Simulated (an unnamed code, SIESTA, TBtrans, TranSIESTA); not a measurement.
# Transport through 1 layer of Ag in Li(110), on the host's in-plane sites, part 3 of 4

A study of how the conductance of 1 layer of Ag in Li(110), on the host's in-plane sites changes with the level of theory. The current runs along the third cell vector; the first and last atoms are layers of the leads.

SIESTA 5.4.2, TranSIESTA 5.4.2, TBtrans 5.4.2 and the unnamed code; PBE, numerical atomic orbitals (DZP), PseudoDojo norm-conserving files converted to PSML; other levels are named step by step (the session's first sound run).

So far, conductance (G₀): step 4 (transmission at zero bias, case PBE, DZP) 0.699. Also open channels of the lead: step 4 0.861.

## Step 6: The junction at zero bias, case basis SZP

This step: PBE, numerical atomic orbitals (SZP), PseudoDojo norm-conserving files converted to PSML; open system by non-equilibrium Green functions (TranSIESTA 5.4.2).

Changed here: basis SZP. A smaller basis is cheaper as a rule and a larger one more complete; the conductance shows what that is worth. The electrode was run again at this level first.

DEV.fdf

```
SystemLabel DEV
NumberOfAtoms 14
NumberOfSpecies 2
%block ChemicalSpeciesLabel
  1 3 Li
  2 47 Ag
%endblock ChemicalSpeciesLabel
LatticeConstant 1.0 Ang
%block LatticeVectors
  3.440000 0.000000 0.000000
  1.720000 2.432447 0.000000
  0.000000 0.000000 33.757231
%endblock LatticeVectors
AtomicCoordinatesFormat Ang
%block AtomicCoordinatesAndAtomicSpecies
  0.000000 0.000000 1.216224 1
  1.720000 0.000000 3.648671 1
  0.000000 0.000000 6.081118 1
  1.720000 0.000000 8.513566 1
  0.000000 0.000000 10.946013 1
  1.720000 0.000000 13.378460 1
  0.000000 0.000000 15.662392 2
  1.720000 0.000000 17.946323 1
  0.000000 0.000000 20.378771 1
  1.720000 0.000000 22.811218 1
  0.000000 0.000000 25.243665 1
  1.720000 0.000000 27.676113 1
  0.000000 0.000000 30.108560 1
  1.720000 0.000000 32.541007 1
%endblock AtomicCoordinatesAndAtomicSpecies
XC.Functional GGA
XC.Authors PBE
PAO.BasisSize SZP
PAO.EnergyShift 0.01 Ry
PAO.SplitNorm 0.15
Mesh.Cutoff 300 Ry
ElectronicTemperature 300 K
Spin non-polarized
MaxSCFIterations 200
SCF.MustConverge true
SCF.DM.Tolerance 0.002
SCF.H.Tolerance 0.03 eV
TS.SCF.DM.Tolerance 0.0001
TS.SCF.H.Tolerance 2.205e-04 Ry
SCF.Mixer.Method Pulay
SCF.Mixer.Weight 0.05
SCF.Mixer.History 10
WriteMullikenPop 1
PAO.Polarization.NonPerturbative true
%block kgrid.MonkhorstPack
  8 0 0 0.0
  0 10 0 0.0
  0 0 2 0.0
%endblock kgrid.MonkhorstPack
%block TS.Elecs
  Left
  Right
%endblock TS.Elecs
%block TS.Elec.Left
  HS ELEC.TSHS
  DM-init bulk
  chemical-potential Left
  semi-inf-direction -A3
  electrode-position 1
  bulk true
  Eta 0.0001 eV
  Out-of-core true
  tbt.Out-of-core false
%endblock TS.Elec.Left
%block TS.Elec.Right
  HS ELEC.TSHS
  DM-init bulk
  chemical-potential Right
  semi-inf-direction +A3
  electrode-position end -1
  bulk true
  Eta 0.0001 eV
  Out-of-core true
  tbt.Out-of-core false
%endblock TS.Elec.Right
%block TS.ChemPots
  Left
  Right
%endblock TS.ChemPots
%block TS.ChemPot.Left
  mu V/2
  contour.eq
    begin
      C-Left
      T-Left
    end
%endblock TS.ChemPot.Left
%block TS.Contour.C-Left
  part circle
  from -110.0 eV + V/2 to -10 kT + V/2
  points 40
  method g-legendre
%endblock TS.Contour.C-Left
%block TS.Contour.T-Left
  part tail
  from prev to inf
  points 10
  method g-fermi
%endblock TS.Contour.T-Left
%block TS.ChemPot.Right
  mu -V/2
  contour.eq
    begin
      C-Right
      T-Right
    end
%endblock TS.ChemPot.Right
%block TS.Contour.C-Right
  part circle
  from -110.0 eV - V/2 to -10 kT - V/2
  points 40
  method g-legendre
%endblock TS.Contour.C-Right
%block TS.Contour.T-Right
  part tail
  from prev to inf
  points 10
  method g-fermi
%endblock TS.Contour.T-Right
TS.Elecs.Neglect.Principal true
TS.Contours.Eq.Pole 2.5 eV
%block TS.Contours.nEq
  neq
%endblock TS.Contours.nEq
%block TS.Contour.nEq.neq
  part line
  from -|V|/2 - 5 kT to |V|/2 + 5 kT
  delta 0.02 eV
  method mid-rule
%endblock TS.Contour.nEq.neq
Diag.ParallelOverK true
SaveElectrostaticPotential true
DM.UseSaveDM true
SolutionMethod transiesta
TS.Voltage 0 eV
TS.SCF.dQ.Converge false
TS.Contours.nEq.Eta 0.005 eV
```

The run is started by

```sh
OMP_NUM_THREADS=1 mpirun -n 4 siesta DEV.fdf > szp.scf0.out
```

The program printed:

```text
[...]
initatomlists: Number of atoms, orbitals, and projectors:     14    78   122
siesta: k-grid: Number of k-points = 93
ts: Voltage                                         =    0.0000 Volts
Attempting to read DM, EDM from TSDE file... Failed...
Attempting to read DM from file... Failed...
InitMesh: MESH = 30 x 30 x 360 = 324000
[...]
iscf     Eharris(eV)        E_KS(eV)     FreeEng(eV)     dDmax    Ef(eV) dHmax(eV)
[...]
ts-scf:   10    -6886.095750    -6886.109353    -6886.109353  0.000132 -6.066188  0.035160
[...]
ts-scf:   12    -6886.100346    -6886.114949    -6886.114949  0.000130 -6.066188  0.005692
ts-q:    33.580    11.578     0.421    11.578     0.422  0.540E-03
ts-scf:   13    -6886.119560    -6886.117225    -6886.117225  0.000018 -6.066188  0.000258
[...]
SCF Convergence by DM+H criterion
max |DM_out - DM_in|         :     0.0000176595
max |H_out - H_in|      (eV) :     0.0002578695
     Q(TS) - Q(dev)          :     0.0005403932
SCF cycle converged after 13 iterations
Total charge                  [Q]  :     58.00054
Excess charge                [dQ]  :  5.40393E-04
siesta:         Total =   -6762.682512
siesta:         Fermi =      -6.066188
Job completed
```

The open region is not held to a fixed charge; it ends 5.4e-4 electron over neutrality, which is small.

## Step 7: Transmission at zero bias, case basis SZP

This step: PBE, numerical atomic orbitals (SZP), PseudoDojo norm-conserving files converted to PSML; open system by non-equilibrium Green functions (TBtrans 5.4.2).

TBT.fdf

```
TS.Voltage 0 eV
%block TBT.k
  14 0 0 0.0
  0 18 0 0.0
  0 0 1 0.0
%endblock TBT.k
%block TBT.Contour.line
  from -1.02 eV to 1.02 eV
  delta 0.04 eV
  method mid-rule
%endblock TBT.Contour.line
TBT.T.Bulk true
TBT.DOS.Gf true
TBT.T.Eig 0
TBT.Elecs.Eta 0.0001 eV
%include DEV.fdf
```

The run is started by

```sh
OMP_NUM_THREADS=1 mpirun -n 4 tbtrans TBT.fdf > szp.tbt0.out
```

The program printed:

```text
[set-up: chosen lines alone; mixer, timer, moment and ruler lines and repeats of a warning are left out throughout]
                           *  WELCOME TO TBtrans  *
reinit: Reading from file TBT.fdf
reinit: System Label: DEV
tbt: Number of transport k-points = 128
tbt: Electronic temperature (reference)             =  300.0000 K
tbt: No applied bias
tbt:           >> Electrodes <<
tbt: >> Left
tbt:   Chemical shift                               =    0.000000 eV
tbt:   Electronic temperature                       =  300.000000 K
[...]
tbt:   Chemical shift                               =    0.000000 eV
tbt:   Electronic temperature                       =  300.000000 K
tbt:   Electrode self-energy imaginary Eta          =  0.1000E-03 eV
ts:              >> TBtrans contour <<
 Left principal cell is perfect!
 Right principal cell is perfect!
Region (6): [A]-device
  [ 5 -- 10 ]
  [ 1 -- 4 ]
  [ 5 -- 8 ]
  [ 11 -- 14 ]
  [ 8 -- 10 ]
Region (2): [TRI] device region
tbt: Estimated file size of DEV.TBT.nc: 2.025 MB
[...]
Currents (ensure entire Fermi function window):
Left -> Right, V [V] / I [A]:  0.00000     V /  0.00000     A
Left -> Right, V [V] / P [W]:  0.00000     V /  0.00000     W
```

One spin. Table of transmission by energy, zero at the Fermi level:

```
energy (eV)  transmission
     -1.000         0.408
     -0.920         0.432
     -0.800         0.463
     -0.720         0.486
     -0.600         0.513
     -0.520         0.527
     -0.440         0.547
     -0.320         0.588
     -0.240         0.620
     -0.160         0.645
     -0.040         0.687
      0.000         0.700
      0.040         0.710
      0.160         0.734
      0.240         0.743
      0.320         0.745
      0.400         0.760
      0.440         0.746
      0.520         0.738
      0.600         0.710
      0.720         0.708
      0.800         0.695
      0.920         0.655
      1.000         0.635
```

The conductance is 0.698 G0, within 0.5 % of that of the case PBE, DZP. By hand: Mott's formula S = −(π²k²T/3e) d ln T/dE has the factor 7.33 µV/K × eV at 300 K; T(−0.05 eV) = 0.6826 and T(+0.05 eV) = 0.7124 give a slope of 0.428 per eV and S ≈ -3.14 µV/K, against -3.06 from the full integral. Per area that is a resistance of 0.00155 Ω µm², or 0.296 fΩ m² once the contact resistance of the lead's 0.8630 channels (thermal mean) is taken off.

## Step 8: Self-consistent junction, 0 V

This step: LDA, numerical atomic orbitals (DZP), PseudoDojo norm-conserving files converted to PSML; open system by non-equilibrium Green functions (TranSIESTA 5.4.2).

Changed here: functional LDA. The functional moves the levels of the channel against the Fermi level. The electrode was run again at this level first.

DEV.fdf, as its differences from that of step 6:

```diff
@@ -30,5 +30,5 @@
 %endblock AtomicCoordinatesAndAtomicSpecies
-XC.Functional GGA
-XC.Authors PBE
-PAO.BasisSize SZP
+XC.Functional LDA
+XC.Authors PW92
+PAO.BasisSize DZP
 PAO.EnergyShift 0.01 Ry
```

The run is started by

```sh
OMP_NUM_THREADS=1 mpirun -n 4 siesta DEV.fdf > lda.scf0.out
```

The program printed:

```text
[set-up: chosen lines alone; mixer, timer, moment and ruler lines and repeats of a warning are left out throughout]
                           *  WELCOME TO SIESTA  *
reinit: Reading from file DEV.fdf
reinit: System Label: DEV
Semicore shell(s) with  2 electrons included in the valence for Li
Semicore shell(s) with  8 electrons included in the valence for Ag
# WARNING: This information might be incomplete!
siesta: System type = bulk
initatomlists: Number of atoms, orbitals, and projectors:     14    97   122
redata: Spin configuration                          = none
redata: Mesh Cutoff                                 =   300.0000 Ry
redata: Max. number of SCF Iter                     =      200
Total number of electrons:    58.000000
siesta: k-grid: Number of k-points = 93
Electrode: Left has very few k-points in the semi-infinite direction, at least 20 is recommended.
ts: Voltage                                         =    0.0000 Volts
ts: Electronic temperature                          =  300.000000 K
ts: Solution method                                 =    BTD
ts:           >> Electrodes <<
ts: >> Left
ts:   Semi-infinite direction for electrode         = negative wrt. E3
ts:   Chemical shift                                =    0.000000 eV
ts:   Electronic temperature                        =  300.000000 K
ts:   Bulk H, S in electrode region                 =    T
ts: >> Right
ts:   Semi-infinite direction for electrode         = positive wrt. E3
ts:   Chemical shift                                =    0.000000 eV
ts:   Electronic temperature                        =  300.000000 K
ts:   Bulk H, S in electrode region                 =    T
ts:            >> Residual contour <<
ts:    Number of poles                              =   16
ts:          >> Equilibrium contour <<
 Left principal cell is perfect!
 Right principal cell is perfect!
Attempting to read DM, EDM from TSDE file... Failed...
Attempting to read DM from file... Failed...
transiesta: Initialization run using siesta
InitMesh: MESH = 30 x 30 x 360 = 324000
InitMesh: Mesh cutoff (required, used) =   300.000   314.321 Ry
[...]
iscf     Eharris(eV)        E_KS(eV)     FreeEng(eV)     dDmax    Ef(eV) dHmax(eV)
   scf:    1     -853.813393    -4785.733421    -4785.756382  1.513732 -5.157897752.553216
   scf:    2     8029.313766    -3315.988378    -3315.991022 10.611827-25.536384996.669382
   scf:    3    -5666.762943    -4602.471402    -4602.480936  6.039102-10.698449787.095981
   scf:    4    -3294.898547    -3974.291924    -3974.294167  2.706399-18.073449893.350241
   scf:    5    -3188.563218    -3593.636537    -3593.641099  1.881145-10.658912943.406705
[... further lines left out ...]
   scf:  196    -5426.791691    -6189.560278    -6189.573045  1.564990 -1.911096350.251452
   scf:  197    -6369.601235    -6438.722818    -6438.728265  1.604207 -3.383519185.808051
   scf:  198    -3790.732498    -5910.400648    -5910.411030  2.139171 -2.187203323.685217
   scf:  199    46656.522953    11200.509434    11200.505927 79.790824 23.098276**********
   scf:  200     9025.500298    10068.676424    10068.672753 21.645563 18.274016**********
SCF_NOT_CONV: SCF did not converge in maximum number of steps (required).
[...]
Stopping Program from Node:    0
```

No converged result was reached; the numbers in the log don't describe the system.

The cycle did not settle within its cap; gentler mixing or a higher electronic temperature are the usual first tries.

## Step 9: The junction at zero bias, case energy shift 0.02 Ry

This step: PBE, numerical atomic orbitals (DZP), PseudoDojo norm-conserving files converted to PSML; open system by non-equilibrium Green functions (TranSIESTA 5.4.2).

Changed here: energy shift 0.02 Ry. The energy shift sets how far the orbitals reach: a smaller one gives longer tails, which matter for tunnelling. The electrode was run again at this level first.

DEV.fdf, as its differences from that of step 8:

```diff
@@ -30,6 +30,6 @@
 %endblock AtomicCoordinatesAndAtomicSpecies
-XC.Functional LDA
-XC.Authors PW92
+XC.Functional GGA
+XC.Authors PBE
 PAO.BasisSize DZP
-PAO.EnergyShift 0.01 Ry
+PAO.EnergyShift 0.02 Ry
 PAO.SplitNorm 0.15
```

The run is started by

```sh
OMP_NUM_THREADS=1 mpirun -n 4 siesta DEV.fdf > short.scf0.out
```

The program printed:

```text
[...]
initatomlists: Number of atoms, orbitals, and projectors:     14    97   122
siesta: k-grid: Number of k-points = 93
ts: Voltage                                         =    0.0000 Volts
Attempting to read DM, EDM from TSDE file... Failed...
Attempting to read DM from file... Failed...
InitMesh: MESH = 30 x 30 x 360 = 324000
[...]
iscf     Eharris(eV)        E_KS(eV)     FreeEng(eV)     dDmax    Ef(eV) dHmax(eV)
[...]
ts-scf:   11    -6885.485883    -6885.523179    -6885.523179  0.000731 -5.430680  0.135142
[...]
ts-scf:   13    -6885.555628    -6885.549757    -6885.549757  0.000141 -5.430680  0.004434
ts-q:    33.546    11.541     0.456    11.541     0.458  0.506E-03
ts-scf:   14    -6885.552001    -6885.550864    -6885.550864  0.000018 -5.430680  0.000415
[...]
SCF Convergence by DM+H criterion
max |DM_out - DM_in|         :     0.0000175062
max |H_out - H_in|      (eV) :     0.0004152864
     Q(TS) - Q(dev)          :     0.0005057577
SCF cycle converged after 14 iterations
Total charge                  [Q]  :     58.00051
Excess charge                [dQ]  :  5.05758E-04
siesta:         Total =   -6759.733538
siesta:         Fermi =      -5.430680
Job completed
```

The open region is not held to a fixed charge; it ends 5.1e-4 electron over neutrality, which is small.

## Step 10: T(E) at 0 V, case energy shift 0.02 Ry

This step: PBE, numerical atomic orbitals (DZP), PseudoDojo norm-conserving files converted to PSML; open system by non-equilibrium Green functions (TBtrans 5.4.2).

TBT.fdf is that of step 7.

The run is started by

```sh
OMP_NUM_THREADS=1 mpirun -n 4 tbtrans TBT.fdf > short.tbt0.out
```

The program printed:

```text
[set-up: chosen lines alone; mixer, timer, moment and ruler lines and repeats of a warning are left out throughout]
                           *  WELCOME TO TBtrans  *
reinit: Reading from file TBT.fdf
reinit: System Label: DEV
tbt: Number of transport k-points = 128
tbt: Electronic temperature (reference)             =  300.0000 K
tbt: No applied bias
tbt:           >> Electrodes <<
tbt: >> Left
tbt:   Chemical shift                               =    0.000000 eV
tbt:   Electronic temperature                       =  300.000000 K
[...]
tbt:   Chemical shift                               =    0.000000 eV
tbt:   Electronic temperature                       =  300.000000 K
tbt:   Electrode self-energy imaginary Eta          =  0.1000E-03 eV
ts:              >> TBtrans contour <<
 Left principal cell is perfect!
 Right principal cell is perfect!
Region (6): [A]-device
  [ 5 -- 10 ]
  [ 1 -- 4 ]
  [ 5 -- 8 ]
  [ 11 -- 14 ]
  [ 8 -- 10 ]
Region (2): [TRI] device region
tbt: Estimated file size of DEV.TBT.nc: 2.498 MB
[...]
Currents (ensure entire Fermi function window):
Left -> Right, V [V] / I [A]:  0.00000     V /  0.00000     A
Left -> Right, V [V] / P [W]:  0.00000     V /  0.00000     W
```

One spin. The transmission by energy, zero at the Fermi level:

```
energy (eV)  transmission
     -1.000         0.412
     -0.960         0.424
     -0.880         0.444
     -0.840         0.455
     -0.800         0.466
     -0.720         0.489
     -0.680         0.498
     -0.640         0.507
     -0.560         0.523
     -0.520         0.530
     -0.440         0.552
     -0.400         0.568
     -0.360         0.581
     -0.280         0.614
     -0.240         0.628
     -0.200         0.641
     -0.120         0.670
     -0.080         0.678
     -0.040         0.694
      0.000         0.704
      0.040         0.713
      0.080         0.720
      0.120         0.728
      0.200         0.743
      0.240         0.746
      0.280         0.742
      0.360         0.750
      0.400         0.765
      0.440         0.755
      0.520         0.742
      0.560         0.718
      0.640         0.714
      0.680         0.712
      0.720         0.715
      0.800         0.706
      0.840         0.697
      0.880         0.684
      0.960         0.647
      1.000         0.642
```

The conductance is 0.703 G0, 0.52 % over that of the case PBE, DZP. Per area that is a resistance of 0.00154 Ω µm², or 0.285 fΩ m² once the contact resistance of the lead's 0.8631 channels (thermal mean) is taken off.

## Step 11: Self-consistent junction, 0 V, case basis TZP

This step: PBE, numerical atomic orbitals (TZP), PseudoDojo norm-conserving files converted to PSML; open system by non-equilibrium Green functions (TranSIESTA 5.4.2).

Changed here: basis TZP. A smaller basis is cheaper as a rule and a larger one more complete; the conductance shows what that is worth. The electrode was run again at this level first.

DEV.fdf, as its differences from that of step 9:

```diff
@@ -32,4 +32,4 @@
 XC.Authors PBE
-PAO.BasisSize DZP
-PAO.EnergyShift 0.02 Ry
+PAO.BasisSize TZP
+PAO.EnergyShift 0.01 Ry
 PAO.SplitNorm 0.15
```

The run is started by

```sh
OMP_NUM_THREADS=1 mpirun -n 4 siesta DEV.fdf > tzp.scf0.out
```

The program printed:

```text
[...]
initatomlists: Number of atoms, orbitals, and projectors:     14   116   122
siesta: k-grid: Number of k-points = 93
ts: Voltage                                         =    0.0000 Volts
Attempting to read DM, EDM from TSDE file... Failed...
Attempting to read DM from file... Failed...
InitMesh: MESH = 30 x 30 x 360 = 324000
[...]
iscf     Eharris(eV)        E_KS(eV)     FreeEng(eV)     dDmax    Ef(eV) dHmax(eV)
[...]
ts-scf:   13    -6885.923639    -6885.976291    -6885.976291  0.001714 -6.092632  0.067559
[...]
ts-scf:   15    -6885.960540    -6885.958726    -6885.958726  0.000114 -6.092632  0.007342
ts-q:    33.548    11.527     0.455    11.527     0.470  0.477E-04
ts-scf:   16    -6885.961907    -6885.960303    -6885.960303  0.000042 -6.092632  0.001392
[...]
SCF Convergence by DM+H criterion
max |DM_out - DM_in|         :     0.0000416719
max |H_out - H_in|      (eV) :     0.0013921095
     Q(TS) - Q(dev)          :     0.0000476983
SCF cycle converged after 16 iterations
Total charge                  [Q]  :     58.00005
Excess charge                [dQ]  :  4.76983E-05
siesta:         Total =   -6763.469155
siesta:         Fermi =      -6.092632
Job completed
```

The open region is not held to a fixed charge; it ends 4.8e-5 electron over neutrality, which is small.

(Continued in part 4 of 4.)

[Logs are printed without paths, hosts, clocks, repeated set-up lines and the standing remarks that a program may print on its own settings, such as how far it seeks lower states.]

[Hosts, paths, dates, database ids (printed as entryN), source tags and the programs' standing remarks are cut or masked in the printed files.]

[The hand estimate by Mott's formula is printed only where it lies within 25 % of the full integral.]
